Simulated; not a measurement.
## 1T-PtTe2 4 layers, AA: dipole of the cell against applied field, fitted and tested on a withheld row

System: 1T-PtTe2 4 layers, AA, 8 Te and 4 Pt in the cell. Cell as run: a = 4.034, b = 4.034, c = 36.137 Å, angles 90.0, 90.0, 120.0°, 12 atoms. From the study “4-layer 1T-PtTe2 (AA) in a perpendicular field”.

Method: plane-wave DFT, PBE-D3(BJ), built-in PAW (set soft_1); response to a field along the normal, atoms held; PAW set soft_1. The program's warnings: xc potential rough in thin density. There is no gap over 0.03 eV, with or without the field. The main runs have no spin polarisation; a magnetic state could lie lower and would change these results. Spin-orbit coupling is left out, which matters for the bands of elements this heavy.

Computed values, one withheld:

```csv
applied field (V/Å),dipole of the cell (e·Å)
-0.1,-0.1620
0,0.0000
0.1,0.1620
0.2,?
0.3,0.4861
```

Q: Fit the rows given and predict the dipole of the cell at applied field = 0.2 V/Å.

**Law.** In a weak field the induced dipole is proportional to the field, so the points should lie on a straight line whose intercept is the permanent dipole. In symbols, p = c0 + c1 F, with dipole of the cell in e·Å.

**Fit.** Least squares on 4 rows: the means are 0.075 for F and 0.121525 for the value; the sums about the means are Sxx = 0.0875 and Sxy = 0.141772. So c1 = Sxy/Sxx = 1.62026 and c0 = 0.121525 − c1 × 0.075 = 5.7143e-6.

```csv
applied field (V/Å),computed,fit,computed − fit
-0.1,-0.1620,-0.16202,0.00002
0,0.0000,0.00001,-0.00001
0.1,0.1620,0.16203,-0.00003
0.3,0.4861,0.48608,0.00002
```

The slope, 1.62 e Å²/V, is the response of the cell; times 14.40 eV Å it is a polarisability volume α of 23.3 Å³. Over the cell's area of 14.09 Å², 4πα/A = 20.8 Å, which in a slab model is d (1 − 1/ε).

**Prediction.** At applied field = 0.2 V/Å the law predicts 0.32406 e·Å. The computed value is 0.3240 e·Å, within one unit of its last digit of the prediction. The row lies between fitted rows, so this is an interpolation. The miss is of the size of the rounding of the printed values.

Wall times in the study that this comes from, which may hold more runs than are used here (PBE-D3(BJ), Te2Pt, 12 atoms, k-mesh 12×12×1, cutoff 420 eV), all on 4 threads of Intel Xeon Platinum 8488C (Sapphire Rapids), shared host:

| run | runs | wall time |
| --- | --- | --- |
| SCF, bands and DOS | 1 | 73 s |
| SCF and bands | 4 | 66 to 72 s each |

[Logs are printed without paths, hosts, clocks, repeated set-up lines and the standing remarks that a program may print on its own settings, such as how far it seeks lower states.]

[Hosts, paths, dates, database ids (printed as entryN), source tags and the programs' standing remarks are cut or masked in the printed files.]

[Maps of the electrostatic potential energy from the program leave out the sawtooth potential of an applied field or a dipole correction, so their vacuum need not be flat; planar profiles and work functions include it.]
